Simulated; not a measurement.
Electron–phonon scattering in SiPdW in the AlB2 type. Symmetry: P-6m2, No. 187, hexagonal system. Conventional cell: a = 4.213 Å, b = 4.213 Å, c = 2.766 Å, α = 90.00°, β = 90.00°, γ = 120.00°. Nearest to W lie 2 W at 2.77 Å and 6 Si at 2.80 Å and 6 Pd at 2.80 Å. Nearest to Si lie 3 Pd at 2.43 Å and 2 Si at 2.77 Å and 6 W at 2.80 Å. Nearest to Pd lie 3 Si at 2.43 Å and 2 Pd at 2.77 Å and 6 W at 2.80 Å. Farther neighbours are not listed. The calculation used DFT PBEsol, scalar-relativistic, plane waves, PAW; PAW set soft_1, with cutoff 420 eV, 9×9×9 k-mesh, Methfessel-Paxton occupations, smearing width 0.2 eV, 12×12×16 scattering mesh, 3×3×3 q-mesh, PAW set soft 1 in one of its runs. The run is PBEsol, q 3×3×3, k 9×9×9, scattering 12×12×16, the coupling constant λ is 0.891 and the log mean phonon energy ħω_log is 10.9 meV. The states at the Fermi level are 1.16 states/eV/spin/cell. The resistivity at 300 K is 61.9, 61.9, 42.3 μΩ cm (xx, yy, zz), the Drude plasma energy is 4.34, 4.34, 5.04 eV (xx, yy, zz) and the resistivity times mean free path is 12.5, 12.5, 8.93 × 10⁻¹⁶ Ω m² (xx, yy, zz). The Hall coefficient at 300 K is 12, 12, 1.1 (field along x, y, z) × 10⁻¹¹ m³/C. The change between its two finest scattering meshes is λ 14 %, resistivity at 300 K 38 % and the time of that run is 14 min. It took 9 runs, 38 min in all on 4 threads of Arm Neoverse V1, shared host (the runs of this entry). On the last rung that gave a resistivity at the base settings (q 3×3×3, k 9×9×9, scattering 12×12×16), SiPdW in the AlB2 type has λ = 0.89 and a phonon-limited resistivity of 55.4 μΩ cm at 300 K. The structure was built from a prototype and need not be the compound's stable phase. The program's warnings: phonon interpolation lacks quadrupole term. The resistivity is not converged: the component that moves most changes by 38 % between the two finest meshes at 300 K. No spin–orbit coupling, which matters for W. The structure is a hand-built model. At 800 K the mean free path from ρℓ/ρ falls to about 0.74 nm in the direction where it is shortest, a few atomic spacings, where real metals begin to saturate below the Boltzmann values. In the run quoted no mode is imaginary at the wavevectors of the 3×3×3 mesh; wavevectors off that mesh are interpolated. Only scattering by harmonic phonons counts; impurities, grain boundaries and thermal expansion are left out. The structure was built by hand as an ordered model, and its stability against other phases was not tested.

[Hosts, paths, dates, database ids (printed as entryN), source tags and the programs' standing remarks are cut or masked in the printed files.]
